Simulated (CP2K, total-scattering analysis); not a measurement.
## Assigning the peaks of a pair distribution function

The sample: BeF2 (Be 33.3, F 66.7 atom %) at 1100 K, fixed volume, ρ₀ = 0.0749 Å⁻³. The data come from ab initio molecular dynamics with CP2K (PBE, Gaussian and plane waves, DZVP-MOLOPT-SR basis, GTH potentials, 400 Ry, CSVR thermostat, no spin, fixed volume). The average runs over 0.74 ps of 72 atoms, so shells between rare elements are rough. Mean temperature 1056 K, largest m.s.d. 0.65 Å², energy drift +19 meV an atom (last third less first); the first quarter of the run is discarded. Preparation: a classical melt of SiO2 with the elements renamed and the cell rescaled, then 0.3 ps at 1630 K (mean temperature of the first stage 1498 K), too short to forget the start in full. So short a stretch relaxes bonds and nearest shells but still remembers its start. It is a melt by its history, in a run too short to show flow. The potential energy rises by 19 meV an atom from the first to the last third of the average, so the sample is still heating or disordering and this is no equilibrium average.

S(Q) is the Faber–Ziman total, Σ ci cj fi fj (Sij − 1)/⟨f⟩² + 1. Below 4 Å⁻¹ the partials are summed on the cell's own reciprocal vectors (from 0.64 Å⁻¹) and folded with a Gaussian of σ = 0.14 Å⁻¹; above it they are transforms of g(r) out to 6.7 Å, tapered over the last 40 %. The fold lowers sharp peaks, and with so few vectors their positions are good to about 0.1 Å⁻¹. X-rays take neutral-atom form factors, neutrons coherent lengths (Be 7.79, F 5.654 fm). G(r) = 4πrρ₀[g(r) − 1] carries the resolution of a Lorch-windowed transform up to 20 Å⁻¹. The patterns are simulated, not measured. The potential energy rises by 19 meV an atom from the first to the last third of the average, so the sample is still heating or disordering and this is no equilibrium average. The cell is small: beyond half the box only the part of each shell inside it is counted, and low-Q values rest on few vectors.

X-ray, Q (Å⁻¹) and value: 0.6 0.08, 0.9 0.22, 1.2 0.38, 1.5 0.79, 1.8 0.62, 2.1 0.42, 2.4 0.48, 2.7 1.18, 3.0 1.64, 3.3 1.08, 3.6 0.85, 3.9 0.71, 4.2 0.75, 4.5 0.87, 4.8 1.08, 5.1 1.34, 5.4 1.43, 5.7 1.25, 6.0 0.96, 6.3 0.79, 6.6 0.75, 6.9 0.77, 7.2 0.84, 7.5 0.96, 7.8 1.08, 8.1 1.13, 8.4 1.11, 8.7 1.06, 9.0 1.03, 9.3 1.02, 9.6 1.01, 9.9 1.00, 10.2 1.00, 10.5 0.99, 10.8 0.96, 11.1 0.94, 11.4 0.94, 11.7 0.96, 12.0 1.00

neutron, Q (Å⁻¹) and value: 0.6 0.19, 0.9 0.38, 1.2 0.66, 1.5 1.30, 1.8 1.21, 2.1 0.85, 2.4 0.65, 2.7 0.61, 3.0 0.70, 3.3 0.75, 3.6 0.76, 3.9 0.76, 4.2 0.95, 4.5 1.17, 4.8 1.36, 5.1 1.45, 5.4 1.36, 5.7 1.12, 6.0 0.88, 6.3 0.79, 6.6 0.79, 6.9 0.80, 7.2 0.81, 7.5 0.89, 7.8 1.00, 8.1 1.09, 8.4 1.13, 8.7 1.13, 9.0 1.11, 9.3 1.08, 9.6 1.04, 9.9 0.99, 10.2 0.96, 10.5 0.94, 10.8 0.93, 11.1 0.92, 11.4 0.93, 11.7 0.96, 12.0 1.00

G(r):

```tsv
r (Å)	X-ray	neutron
1.0	-0.90	-0.92
1.1	-1.13	-1.00
1.2	-1.36	-1.15
1.3	-1.21	-0.82
1.4	-0.27	0.75
1.5	0.96	2.87
1.6	1.35	3.58
1.7	0.50	2.24
1.8	-0.85	0.11
1.9	-1.71	-1.25
2.0	-1.90	-1.70
2.1	-1.73	-1.82
2.2	-1.18	-1.71
2.3	-0.14	-1.25
2.4	1.25	-0.56
2.5	2.39	0.06
2.6	2.67	0.33
2.7	2.07	0.27
2.8	0.99	0.08
2.9	0.01	-0.05
3.0	-0.61	-0.18
3.1	-0.95	-0.40
3.2	-1.10	-0.65
3.3	-1.13	-0.80
3.4	-1.06	-0.78
3.5	-0.91	-0.61
3.6	-0.73	-0.34
3.7	-0.51	-0.03
3.8	-0.30	0.28
3.9	-0.14	0.50
4.0	-0.09	0.60
4.1	-0.05	0.58
4.2	0.02	0.48
4.3	0.11	0.33
4.4	0.19	0.19
4.5	0.32	0.14
4.6	0.60	0.25
4.7	0.94	0.44
4.8	1.18	0.56
4.9	1.21	0.57
5.0	1.02	0.48
5.1	0.69	0.31
5.2	0.33	0.10
5.3	0.01	-0.08
5.4	-0.24	-0.18
5.5	-0.43	-0.22
5.6	-0.54	-0.20
5.7	-0.56	-0.11
5.8	-0.51	0.01
5.9	-0.44	0.08
6.0	-0.34	0.11
```

**Question.** Which pairs make the maxima of G(r) below 4.5 Å, and what can the data say of the number of neighbours?

Each pair enters with the weight ci cj fi fj (2 − δij)/⟨f⟩², taking f = Z for X-rays at Q = 0: F–F 0.67 / 0.35; Be–F 0.30 / 0.48; Be–Be 0.03 / 0.17 (X-ray / neutron).

| radiation | maximum (Å) | G (Å⁻²) | pairs that make it (share of the curvature of G, each pair at the same resolution) |
| --- | --- | --- | --- |
| X-ray | 1.58 | 1.40 | Be–F 100 % |
| X-ray | 2.58 | 2.71 | F–F 100 % |
| neutron | 1.58 | 3.66 | Be–F 100 % |
| neutron | 2.62 | 0.35 | F–F 100 % |
| neutron | 4.03 | 0.60 | Be–F 100 % |

The first neutron peak is mostly one pair, so its area estimates the neighbours: ∫ r [G + 4πρ₀r] dr from 1.11 to 2.12 Å is 2.93, and times c(F)/weight = 0.667/0.483 gives 4.0 F around each Be; the count from the coordinates is 4.00.

From the coordinates:

```
 pair  first peak (Å)  g there  first minimum (Å)  g there                  neighbours
 Be–F            1.56     10.4               2.26     0.01  4.0 F per Be, 2.0 Be per F
  F–F            2.58      3.3               3.18     0.57                         7.0
Be–Be            2.96      3.5               3.54     0.11                         4.0
```

Bonded neighbours (only these pairs count: cutoffs Be–F 2.26 Å): Be: 4 100 %; F: 2 100 %. F–Be–F peak at 110° and Be–F–Be peak at 134°. These counts come from 15 frames.

Unlike atoms are nearest: the pair functions peak at 1.56 Å (Be–F) and 2.58 Å (F–F). The ratio of these peaks, 1.65 (±0.04), compares with 1.73 for a triangle, 1.63 for a tetrahedron and 1.41 for an octahedron, and Be has 4.0 anions. The weights that differ most between the probes (X-ray, neutron): F–F 0.67 and 0.35, Be–F 0.30 and 0.48 and Be–Be 0.03 and 0.17.

Wall times in the study that this comes from, which may hold more runs than are used here (CP2K, dynamics, PBE, BeF2, 72 atoms, basis DZVP): 2 runs, 16 to 40 min each, on 8 MPI ranks of Arm Neoverse V2, shared host.

[Logs are printed without paths, hosts, clocks, repeated set-up lines and the standing remarks that a program may print on its own settings, such as how far it seeks lower states.]
